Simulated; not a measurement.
## From HSE06 to G0W0: SnO2 (2H monolayer)

Aim: the quasiparticle gap of SnO2 (2H monolayer), starting from HSE06.

Program: the unnamed code. Level of theory: HSE06, then G0W0 on it, plane waves, PAW. Results are calculated unless marked as measured.

In doubt: masses and optical values from hybrid runs of this build are listed as unsure (step 3), which bears on the screening that GW takes from such a start.

### Step 1. The structure

The cell holds 3 atoms: 1 Sn and 2 O. Its edges and angles: a = 3.063 Å, b = 3.063 Å, c = 28.100 Å, α = 90.0°, β = 90.0°, γ = 120.0°. Vacuum lies along c.

The structure was relaxed with PBEsol. The runs that relaxed it are not among those shown. The Coulomb interaction is cut off across the vacuum.

### Step 2. The starting point: HSE06

The screened hybrid is the usual rung above semilocal functionals: a quarter of exact exchange, cut off beyond a few ångström.

This step: DFT, HSE06, plane waves, PAW; PAW set soft_1.

Contents of input.yaml:

```yaml
crystal:
  lattice:
    - [3.0633657874, 0.0, 0.0]
    - [-1.5316828937, 2.652952593, 0.0]
    - [0.0, 0.0, 28.1]
  atoms:
    - { symbol: Sn, position: [0.3333333333, 0.6666666667, 0.5] }
    - { symbol: O, position: [0.6666666667, 0.3333333333, 0.5434533073] }
    - { symbol: O, position: [0.6666666667, 0.3333333333, 0.4565466927] }
  periodic: [true, true, false]
kpoints:
  mp_grid: { grid: [6, 6, 1] }
  band_path:
    path: [[0.0, 0.0, 0.0], [0.5, 0.0, 0.0], [0.3333333333, 0.3333333333, 0.0]]
    npoints: 1
hamiltonian:
  xc: hse06
  pseudopotentials: { kind: paw, paw: { folder: soft_1 } }
scf:
  occupations: { method: fixed }
  n_extra_bands: 5
  convergence: { dr2_threshold: 1.0e-10 }
output:
  eigenvalues: true
```

The run is started by

```bash
$ dft run input.yaml --threads 8 --pin off --max-ram 17510MiB --backend cpu --events-out ev --progress --plain --runs-dir out
```

Numbers of over 12 decimals in the logs are rounded to 6 here.

The log of the run:

```text
scf.n_extra_bands = 5 over 13 filled bands (N_el = 26.0): the run solves 18 bands
Engine: dft, aarch64-unknown-linux-gnu
Pseudopotentials: kind: paw
Pseudopotential: Sn, paw, valence charge 14, recommended cutoff 420 eV (normal), soft_1/Sn.paw
Pseudopotential: O, paw, valence charge 6, recommended cutoff 420 eV (normal), soft_1/O.paw
Functional definition: HSE06
  parameter a = 0.25
  parameter omega = 0.11/bohr
  exchange = pbe_x - a*pbe_x_sr(omega) + a*exact_x_sr(omega)
  correlation = pbe_c
davidson cushion auto → on  (no smearing: the cushion is to keep the highest requested band from converging to the state above it; pin scf.eigensolver.cushion to override)
Crystal: 3 atoms, lattice volume = 228.368 Å³
Basis set: ecut = 420 eV, 4437 PW (Γ)
Bands: 18, of which v1, the nominal top of the filled ones, is band 13 counted from 1 (12 counted from 0)
Symmetry: 12 space group operations
Space group: P-6m2 (ITA 187), of the structure as read, at distance tolerance 6.1e-5 Å
k-points: 7 of 36 (time reversal used)
Non-local potential: Sn, projectors of the file, l = 0: 2, l = 1: 2, l = 2: 2, l = 3: 1
Non-local potential: O, projectors of the file, l = 0: 2, l = 1: 2, l = 2: 1
PAW form: soft (Blöchl's): semilocal exchange-correlation on the pseudo side does not see the compensation charge
PAW frozen core: Sn, regenerated for the run's functional, and the local potential with it (the file was generated under x = pbe(κ = 0.804, μ = 0.219515), c = pbe(β = 0.066725))
PAW frozen core: O, regenerated for the run's functional, and the local potential with it (the file was generated under x = pbe(κ = 0.804, μ = 0.219515), c = pbe(β = 0.066725))
PAW one-centre angular grid: Sn, 590 points (default); XC on 64 Gauss nodes
PAW one-centre angular grid: O, 110 points (default); XC on 96 Gauss nodes
Initial density: superposition of atomic densities (neutral atoms: chi_scale 0, normalization atom)
Initial wavefunctions: pseudopotential atomic-orbital guess
Functional: x = pbe(κ = 0.804, μ = 0.219515), c = pbe(β = 0.066725), warm-up for x = pbe(κ = 0.804, μ = 0.219515) + 0.25 (exact − pbe) at short range (hse, ω = 0.207870 Å⁻¹), c = pbe(β = 0.066725); HSE06 as pw.x's `hse` composes it (authors' and Libxc's form: `xc: wpbeh`)
iter 1 solved again at ethr=4.32e-2 eV; its pass at ethr=1.00e-1 eV (dr2=1.12e1 eV) is discarded
SCF iter   1: F=—  HF=-7160.073114 eV  |F-HF|=—  |Δ(HF+E_count)|=         —  Δρ=6.43e-2  dr2=1.12e1  ethr=4.32e-2  ⟨swp⟩=4.1  Hψ=724  notcnv=0
preconditioner: auto → none  [insulator: Δε(μ)=2.566 eV  Ē_g=19.749 eV  n_scr=16 (ndim 8)  ℏωp=12.5 eV  f_vac=0.795]
SCF iter   2: F=—  HF=-7158.462536 eV  |F-HF|=—  |Δ(HF+E_count)|=    1.61e0  Δρ=5.33e-2  dr2=5.11e0  ethr=4.29e-2  ⟨swp⟩=4.9  Hψ=376  notcnv=0
iter 3 solved again at ethr=4.29e-4 eV; its pass at ethr=1.97e-2 eV (dr2=1.11e-1 eV) is discarded
SCF iter   3: F=—  HF=-7157.150548 eV  |F-HF|=—  |Δ(HF+E_count)|=    1.31e0  Δρ=1.02e-2  dr2=1.13e-1  ethr=4.29e-4  ⟨swp⟩=4.7  Hψ=672  notcnv=0  defer=11
SCF iter   4: F=—  HF=-7157.137882 eV  |F-HF|=—  |Δ(HF+E_count)|=   1.27e-2  Δρ=1.28e-3  dr2=4.41e-3  ethr=4.29e-4  ⟨swp⟩=3.7  Hψ=312  notcnv=0  defer=4
SCF iter   5: F=—  HF=-7157.136520 eV  |F-HF|=—  |Δ(HF+E_count)|=   1.36e-3  Δρ=4.59e-4  dr2=3.97e-4  ethr=1.70e-5  ⟨swp⟩=5.3  Hψ=391  notcnv=0  defer=6
SCF iter   6: F=—  HF=-7157.136459 eV  |F-HF|=—  |Δ(HF+E_count)|=   6.15e-5  Δρ=1.71e-4  dr2=6.61e-5  ethr=1.53e-6  ⟨swp⟩=4.7  Hψ=411  notcnv=0  defer=5
SCF iter   7: F=-7157.136431 eV  HF=-7157.136434 eV  |F-HF|=3.13e-6  |Δ(HF+E_count)|=   2.50e-5  Δρ=5.40e-5  dr2=6.48e-6  ethr=2.54e-7  ⟨swp⟩=3.9  Hψ=344  notcnv=0  defer=6
SCF 1 stopped early in 7 iterations: F = -7157.136431 eV  dr2 = 6.48e-6
  greatest PAW one-centre occupation: 0.994 electrons in one spin orbital (limit 2), on the Sn atom at site 0 (counted from 0), in its partial waves of l = 2
Initial density: handed on by an earlier stage of this run
Initial wavefunctions: those handed on with the density
Functional: x = pbe(κ = 0.804, μ = 0.219515) + 0.25 (exact − pbe) at short range (hse, ω = 0.207870 Å⁻¹), c = pbe(β = 0.066725); HSE06 as pw.x's `hse` composes it (authors' and Libxc's form: `xc: wpbeh`)
Exchange kernel: α = 0.2500, screened, ω = 0.2079 Å⁻¹, Wigner–Seitz truncation, v(0) = 1043.4080 eV·Å³, q-mesh 6×6×1, nearest image of the exchange supercell L = 18.38 Å, pair-density grid 15×15×135, without the augmentation charges, whose exchange is taken in its separable form by FFT convolution over the k-point mesh (sized by the pseudopotential files, 18×18×192 at the most), smooth part of the exact exchange by density-matrix convolution
Frozen-core exchange: fock
SCF iter   1: F=—  HF=-7160.486339 eV  |F-HF|=—  |Δ(HF+E_count)|=         —  Δρ=4.40e-3  dr2=5.21e-2  ethr=2.49e-7  ⟨swp⟩=14.9  Hψ=890  notcnv=0
preconditioner: auto → none  [insulator: Δε(μ)=2.096 eV  Ē_g=22.132 eV  n_scr=16 (ndim 8)  ℏωp=12.5 eV  f_vac=0.807]
[...]
SCF iter   3: F=—  HF=-7160.482332 eV  |F-HF|=—  |Δ(HF+E_count)|=   1.37e-2  Δρ=4.86e-4  dr2=5.03e-4  ethr=2.49e-7  ⟨swp⟩=6.1  Hψ=581  notcnv=0  defer=7
SCF iter   4: F=—  HF=-7160.482216 eV  |F-HF|=—  |Δ(HF+E_count)|=   1.16e-4  Δρ=1.03e-4  dr2=3.87e-5  ethr=2.49e-7  ⟨swp⟩=4.3  Hψ=429  notcnv=0
SCF iter   5: F=-7160.482368 eV  HF=-7160.482371 eV  |F-HF|=2.46e-6  |Δ(HF+E_count)|=   1.55e-4  Δρ=7.32e-5  dr2=4.81e-6  ethr=9.24e-8  ⟨swp⟩=5.1  Hψ=473  notcnv=0
SCF 2 stopped early in 5 iterations: F = -7160.482368 eV  dr2 = 4.81e-6
  greatest PAW one-centre occupation: 0.995 electrons in one spin orbital (limit 2), on the Sn atom at site 0 (counted from 0), in its partial waves of l = 2
hybrid outer 1: dexx = +1.502e-2 eV, tail = 5.10e-5 eV
Exchange kernel: α = 0.2500, screened, ω = 0.2079 Å⁻¹, Wigner–Seitz truncation, v(0) = 1043.4080 eV·Å³, q-mesh 6×6×1, nearest image of the exchange supercell L = 18.38 Å, pair-density grid 15×15×135, without the augmentation charges, whose exchange is taken in its separable form by FFT convolution over the k-point mesh (sized by the pseudopotential files, 18×18×192 at the most), smooth part of the exact exchange by density-matrix convolution
Frozen-core exchange: fock
SCF iter   1: F=—  HF=-7160.481998 eV  |F-HF|=—  |Δ(HF+E_count)|=         —  Δρ=3.05e-5  dr2=9.92e-7  ethr=9.81e-7  ⟨swp⟩=2.9  Hψ=296  notcnv=0
preconditioner: auto → none  [insulator: Δε(μ)=2.028 eV  Ē_g=22.201 eV  n_scr=16 (ndim 8)  ℏωp=12.5 eV  f_vac=0.809]
SCF iter   2: F=—  HF=-7160.481999 eV  |F-HF|=—  |Δ(HF+E_count)|=   1.27e-6  Δρ=1.31e-5  dr2=1.69e-7  ethr=3.51e-9  ⟨swp⟩=6.4  Hψ=555  notcnv=0  defer=2
SCF iter   3: F=—  HF=-7160.481999 eV  |F-HF|=—  |Δ(HF+E_count)|=   3.80e-8  Δρ=5.77e-6  dr2=2.82e-8  ethr=5.46e-10  ⟨swp⟩=3.9  Hψ=313  notcnv=0  defer=2
SCF iter   4: F=—  HF=-7160.481999 eV  |F-HF|=—  |Δ(HF+E_count)|=   8.77e-8  Δρ=2.14e-6  dr2=5.14e-9  ethr=8.04e-11  ⟨swp⟩=5.4  Hψ=481  notcnv=0  defer=2
iter 5 solved again at ethr=1.00e-12 eV; its pass at ethr=1.84e-11 eV (dr2=1.15e-10 eV) is discarded
SCF iter   5: F=—  HF=-7160.481999 eV  |F-HF|=—  |Δ(HF+E_count)|=   1.50e-9  Δρ=3.09e-7  dr2=1.73e-10  ethr=1.00e-12  ⟨swp⟩=5.3  Hψ=676  notcnv=0
SCF iter   6: F=-7160.481999 eV  HF=-7160.481999 eV  |F-HF|=2.00e-11  |Δ(HF+E_count)|=  9.44e-10  Δρ=1.88e-7  dr2=3.24e-11  ethr=1.00e-12  ⟨swp⟩=7.0  Hψ=451  notcnv=0
SCF 3 converged in 6 iterations: F = -7160.481999 eV  dr2 = 3.24e-11
hybrid outer 2: dexx = +6.192e-7 eV, tail = 1.10e-8 eV, Δε = 2.78e-3 eV (about 5.51e-5 eV left of the loop's levels)
NSCF: frozen V_eff on 3 k-points
hybrid SCF converged: 2 outer / 11 inner (+7 warm-up), last move |dexx| = 6.19e-7 eV, tail = 1.10e-8 eV
Stability not checked: this state was not tested for a lower state beside it, because the functional holds exact exchange (a hybrid, or Hartree-Fock), whose exchange loop this test does not read (fock_operator; see scf.lower_state_search)
Free energy (F): -7160.481999 eV
Frozen-core exchange: fock
Harris-Foulkes:  -7160.481999 eV  (|F-HF|=2.00e-11)
Internal energy: -7160.481999 eV  (E = F + TS)
E sigma→0 (E₀):  -7160.481999 eV
Fermi energy:    -9.758347 eV
--- Per-component energies (eV) ---
  E_band       = -582.072355
  E_kinetic    = 506.414475
  E_local      = -46086.512946  (includes V_loc(G=0)·N_el)
  E_nonlocal   = 244.127619
  E_hartree    = 22740.828660
  E_xc         = -214.855061
  E_vxc        = -209.001056  (∫ρ·V_xc dr)
  E_exx        = -74.913049  (= α·E_x^exact, valence–valence)
  E_paw        = -4679.385935  (= ΣΔE_a)
  E_vpaw       = -368.932881  (= ΣTr[D̂ρ^β])
  E_aug_tail   = 0.001705  (compensation charges beyond the density's cutoff)
  E_ewald      = 20403.606976
  E_core_change = 0.205557  (= ΣΔE_core)
  E_smearing   = -0.000000  (= −TS)
  E_closure    = -0.000000  (closes the sum)
  Σ components = -7160.481999   (vs F -7160.481999, Δ=9.09e-13)
--- Band table (eV; the first three rows and the last of 7) ---
  k-point 0: bands = [... 9 lower, -11.0136, -10.5195, -10.4372, -10.4372, -7.7304, -2.1718, -0.1990, 0.0056, ... 1 higher]
  k-point 1: bands = [... 9 lower, -11.4336, -11.4066, -10.4891, -10.3445, -6.3978, -0.9206, 0.2641, 0.6209, ... 1 higher]
  k-point 2: bands = [... 9 lower, -12.9641, -12.1417, -10.5895, -10.0050, -4.8704, -2.1896, 1.1022, 2.0013, ... 1 higher]
  k-point 6: bands = [... 9 lower, -13.1717, -13.0747, -11.7167, -9.7583, -3.2311, -2.9263, 2.3601, 3.0702, ... 1 higher]
  the weakly bound empty levels are not read free of the cell's end (exact_exchange)
```

Elapsed: 13 s, on 8 threads of Arm Neoverse V2, shared host; peak memory 2.4 GiB; 87 s of CPU time.

In the SCF lines HF is the Harris–Foulkes energy and dr2 the Hartree energy of the density residual, in eV; the loop may stop once dr2 is under the threshold and the program's other checks hold. Hψ counts applications of the Hamiltonian.

This step gave:

* gap: 2.028 eV
* valence top at: K
* conduction bottom at: Γ
* least direct gap: 2.707 eV
* cell height: 28.10 Å
* thickness between outer atoms: 2.442 Å
* ionisation potential (top face): 9.758 eV
* electron affinity (top face): 7.730 eV
* exact-exchange fraction: 0.25

The gap is indirect, with the least direct gap 0.68 eV higher.

### Step 3. The quasiparticle correction

Now the one-shot GW correction: screening in the RPA, then the self-energy of the levels asked for. This step takes PAW set soft_1 files.

This step: G0W0 on HSE06, plane waves, PAW; PAW set soft_1.

input.yaml, the sections that differ from step 2:

```yaml
kpoints:
  mp_grid: { grid: [6, 6, 1] }
scf:
  occupations: { method: fixed }
gw:
  n_empty_bands: 205
  ecut_chi: 54.0
  qp_bands: [v2, c2]
  qp_kpoints: band_edges
  screening: { model: contour_deformation }
# crystal, hamiltonian: as in step 2
# output: removed
```

The log of the run:

```text
[...]
Crystal: 3 atoms, lattice volume = 228.368 Å³
Basis set: ecut = 420 eV, 4437 PW (Γ)
Bands: 17, of which v1, the nominal top of the filled ones, is band 13 counted from 1 (12 counted from 0)
[... 1 set-up line as in the run before ...]
[...]
k-points: 7 of 36 (time reversal used)
[...]
SCF iter   7: F=-7157.136431 eV  HF=-7157.136434 eV  |F-HF|=3.44e-6  |Δ(HF+E_count)|=   2.40e-5  Δρ=5.41e-5  dr2=6.82e-6  ethr=2.74e-7  ⟨swp⟩=3.6  Hψ=329  notcnv=0  defer=3
SCF 1 stopped early in 7 iterations: F = -7157.136431 eV  dr2 = 6.82e-6
[...]
Frozen-core exchange: fock
SCF iter   1: F=—  HF=-7160.486098 eV  |F-HF|=—  |Δ(HF+E_count)|=         —  Δρ=4.40e-3  dr2=5.19e-2  ethr=2.62e-7  ⟨swp⟩=15.4  Hψ=826  notcnv=1
[...]
SCF iter   5: F=-7160.482367 eV  HF=-7160.482370 eV  |F-HF|=2.88e-6  |Δ(HF+E_count)|=   1.58e-4  Δρ=7.37e-5  dr2=5.23e-6  ethr=9.86e-8  ⟨swp⟩=5.1  Hψ=444  notcnv=0  defer=2
SCF 2 stopped early in 5 iterations: F = -7160.482367 eV  dr2 = 5.23e-6
[...]
hybrid outer 1: dexx = +1.504e-2 eV, tail = 5.20e-5 eV
[...]
Frozen-core exchange: fock
SCF iter   1: F=—  HF=-7160.481998 eV  |F-HF|=—  |Δ(HF+E_count)|=         —  Δρ=3.14e-5  dr2=1.08e-6  ethr=1.00e-6  ⟨swp⟩=3.0  Hψ=284  notcnv=0
[...]
SCF iter   3: F=-7160.481999 eV  HF=-7160.481999 eV  |F-HF|=3.21e-9  |Δ(HF+E_count)|=   4.10e-8  Δρ=5.74e-6  dr2=2.85e-8  ethr=5.41e-10  ⟨swp⟩=3.7  Hψ=294  notcnv=0  defer=7
SCF 3 converged in 3 iterations: F = -7160.481999 eV  dr2 = 2.85e-8
[...]
NSCF: frozen V_eff on 7 k-points
Exchange-term sweep: 0 of 7 (spin, k) points
Exchange-term sweep: 1 of 7 (spin, k) points
Exchange-term sweep: 2 of 7 (spin, k) points
Exchange-term sweep: 3 of 7 (spin, k) points
Exchange-term sweep: 4 of 7 (spin, k) points
Exchange-term sweep: 5 of 7 (spin, k) points
Exchange-term sweep: 6 of 7 (spin, k) points
Exchange-term sweep: 7 of 7 (spin, k) points
G₀W₀ screening: q 1/7
[... further progress lines ...]
[...]
Free energy (F): -7160.481999 eV
Frozen-core exchange: fock
[...]
Internal energy: -7160.481999 eV  (E = F + TS)
E sigma→0 (E₀):  -7160.481999 eV
Fermi energy:    -9.758564 eV
[...]
--- Band table (eV; the first three rows and the last of 7) ---
  k-point 0: bands = [... 9 lower, -11.0137, -10.5197, -10.4374, -10.4374, -7.7305, -2.1719]
  k-point 1: bands = [... 9 lower, -11.4338, -11.4067, -10.4893, -10.3447, -6.3980, -0.9206]
  k-point 2: bands = [... 9 lower, -12.9642, -12.1418, -10.5897, -10.0052, -4.8705, -2.1897]
  k-point 6: bands = [... 9 lower, -13.1718, -13.0749, -11.7169, -9.7586, -3.2312, -2.9264]
  the weakly bound empty levels are not read free of the cell's end (exact_exchange)
  guard bands above this table: 2 of the run's 17 bands. The solve was not asked for them (output.publish_guard_bands: true or output.eigenvalues: true publishes all)
--- G₀W₀: contour deformation, 6 samples at zero and on the imaginary axis and 3 off it, 36 q-points, 205 empty bands' worth ---
  eigenvalues of the whole cell's RPA ε∞ on this k-mesh (on a slab, of 1 + 4πα/V) = 1.1098, 1.5942, 1.5942; static W/v taken at q = 0 is 0.746401
  gw.qp_kpoints: band_edges: 7 of 7 stored k-points solved, in 1 pass; an edge of the gap read off the rows below is read off those points alone
    ik  band        ε_KS         Σx   Σc(E_QP)       V_xc       Z   E_QP_lin       E_QP  E_QP is
     0    12    -10.4374   -25.7477     3.7805   -22.0222  0.7687   -10.3824   -10.3823  root
     0    13    -10.4374   -25.7477     3.7805   -22.0222  0.7687   -10.3824   -10.3823  root
     0    14     -7.7305   -13.3533    -1.9014   -16.5473  0.8195    -6.4179    -6.4380  root
     0    15     -2.1719    -7.6610    -3.2637   -11.8592  0.8555    -1.2274    -1.2374  root
     1    12    -10.4893   -25.7942     3.7876   -22.0461  0.7685   -10.4499   -10.4499  root
     1    13    -10.3447   -25.5605     4.2806   -21.1901  0.7571   -10.4346   -10.4344  root
     1    14     -6.3980   -14.2724    -2.0996   -17.8224  0.8118    -4.9168    -4.9475  root
     1    15     -0.9206    -7.8215    -3.1869   -12.0202  0.8381     0.0864     0.0912  root
     2    12    -10.5897   -25.8802     3.7978   -22.0933  0.7683   -10.5788   -10.5788  root
     2    13    -10.0052   -26.1075     4.2684   -21.7836  0.7597   -10.0607   -10.0607  root
     2    14     -4.8705   -13.5648    -2.7330   -17.7847  0.8108    -3.3448    -3.3837  root
     2    15     -2.1897   -10.3964    -3.5728   -15.2951  0.8221    -0.8280    -0.8638  root
     3    12    -10.6382   -25.9191     3.8007   -22.1164  0.7683   -10.6403   -10.6403  root
     3    13     -9.8281   -26.4025     4.2599   -22.1074  0.7609    -9.8633    -9.8633  root
     3    14     -4.0925   -11.3465    -3.2363   -15.9072  0.8293    -2.7400    -2.7681  root
     3    15     -3.5674   -12.8358    -3.0379   -17.3822  0.8087    -2.0160    -2.0589  root
     4    12    -10.7559   -25.6393     3.8207   -21.8084  0.7666   -10.7662   -10.7662  root
     4    13    -10.0827   -25.9948     4.2596   -21.6725  0.7594   -10.1455   -10.1454  root
     4    14     -5.0317   -14.3971    -2.5483   -18.4929  0.8046    -3.4406    -3.4842  root
     4    15     -1.0846   -10.5072    -3.8430   -15.7083  0.8139     0.3139     0.2736  root
     5    12    -11.1031   -25.4296     3.8245   -21.5387  0.7649   -11.1697   -11.1696  root
     5    13     -9.8345   -26.4011     4.2642   -22.1004  0.7608    -9.8710    -9.8710  root
     5    14     -3.8746   -13.4434    -2.9726   -17.9519  0.8072    -2.2936    -2.3387  root
     5    15     -2.7549   -12.0510    -3.3679   -16.8853  0.8152    -1.2460    -1.2883  root
     6    12    -11.7169   -24.9690     3.8678   -20.9490  0.7596   -11.8696   -11.8691  root
     6    13     -9.7586   -26.5307     4.2685   -22.2345  0.7612    -9.7862    -9.7862  root
     6    14     -3.2312   -11.3859    -3.1841   -15.9415  0.8115    -1.8257    -1.8597  root
     6    15     -2.9264   -14.7252    -3.2272   -19.6932  0.8046    -1.1185    -1.1856  root
```

It took 66 s on 8 threads; peak memory 2.4 GiB; 7.8 min of CPU time.

This step gave:

```
bands summed                                 : 218
plane waves in the screening matrix          : 195
q-points in the mesh                         : 36
G0W0 gap on the mesh                         : 3.348 eV
k of the valence top                         : 0.3333, 0.3333, 0
k of the conduction bottom                   : 0, 0, 0
starting gap on the mesh                     : 2.028 eV
Z at the valence top                         : 0.7612
Z at the conduction bottom                   : 0.8195
least direct G0W0 gap on the computed points : 3.944 eV
```

The gap on the mesh goes from 2.03 eV to 3.35 eV, a correction of +1.32 eV. Between the two edge states, bare exchange in place of the xc potential would open the gap by 7.49 eV, and correlation takes back 6.17 eV.

Limits: finite bands, cutoff and mesh; coarse mesh for a sheet; no spin-orbit coupling. v1 is the top filled band, c1 the lowest empty one. The levels before and after the correction (eV, zero at the valence-band top of each column):

```
       conduction bottom  valence top
HSE06               2.03         0.00
 G0W0               3.35         0.00
```

```
                    level  occupation  energy (eV)
HSE06             Γ v2-v1           2       -0.679
HSE06                Γ c1           0        2.028
HSE06                Γ c2           0        7.587
HSE06  (0.333 0.333 0) v2           2       -1.958
HSE06  (0.333 0.333 0) v1           2        0.000
HSE06  (0.333 0.333 0) c1           0        6.527
HSE06  (0.333 0.333 0) c2           0        6.832
 G0W0             Γ v2-v1           2       -0.596
 G0W0                Γ c1           0        3.348
 G0W0                Γ c2           0        8.549
 G0W0  (0.333 0.333 0) v2           2       -2.083
 G0W0  (0.333 0.333 0) v1           2        0.000
 G0W0  (0.333 0.333 0) c1           0        7.927
 G0W0  (0.333 0.333 0) c2           0        8.601
```

How the two edges are built up, in eV (the quasiparticle level is the starting level plus Σx plus Σc less Vxc):

```
 run               edge  start      Σx     Σc     Vxc     Z     QP
G0W0        valence top  -9.76  -26.53   4.27  -22.23  0.76  -9.79
G0W0  conduction bottom  -7.73  -13.35  -1.90  -16.55  0.82  -6.44
```

For a hybrid start, Vxc holds its share of exact exchange.

### Step 4. What came out

```yaml
hse06_gap: 2.03 eV, indirect
g0w0_gap_on_the_mesh: 3.35 eV, from k = (0.333, 0.333, 0.000) to k = Γ
gw_settings: 6×6×1 mesh, 205 empty bands, screening to 54 eV, PAW set soft_1 files
known_limits: not at the basis limit; coarse mesh for a sheet; no spin-orbit coupling
```

What this shows: G0W0 changes the gap by +1.32 eV, from 2.03 eV to 3.35 eV on the mesh: the valence edge shifts by −0.03 eV and the conduction edge by +1.29 eV on the run's own scale; in a sheet such absolute shifts are far from their band limit. Z is 0.76 and 0.82 at the edges, as usual for well-defined quasiparticles. The GW step took 66 s, about 5.1 times the 13 s of the HSE06 step. Bands and cutoff are finite, so the gap is not at the basis limit. The miss can reach some tenths of an eV and take either sign; the mesh is an error of its own. The mesh in the plane is coarse for a sheet; gap and any exciton binding can still move on denser ones. The many-body steps are scalar-relativistic: spin-orbit coupling is not in them.

[Paths, hosts, dates, memory and timing lines, banners, echoed tables and standing remarks are left out of the program output.]

[Logs are printed without paths, hosts, clocks, repeated set-up lines and the standing remarks that a program may print on its own settings, such as how far it seeks lower states.]

[Runs of the session that timed out or met a known fault of the program may be left out.]

[Cells called generated may have been cut or substituted from an entry of the Crystallography Open Database or the Materials Project.]

[Hosts, paths, dates, database ids (printed as entryN), source tags and the programs' standing remarks are cut or masked in the printed files.]
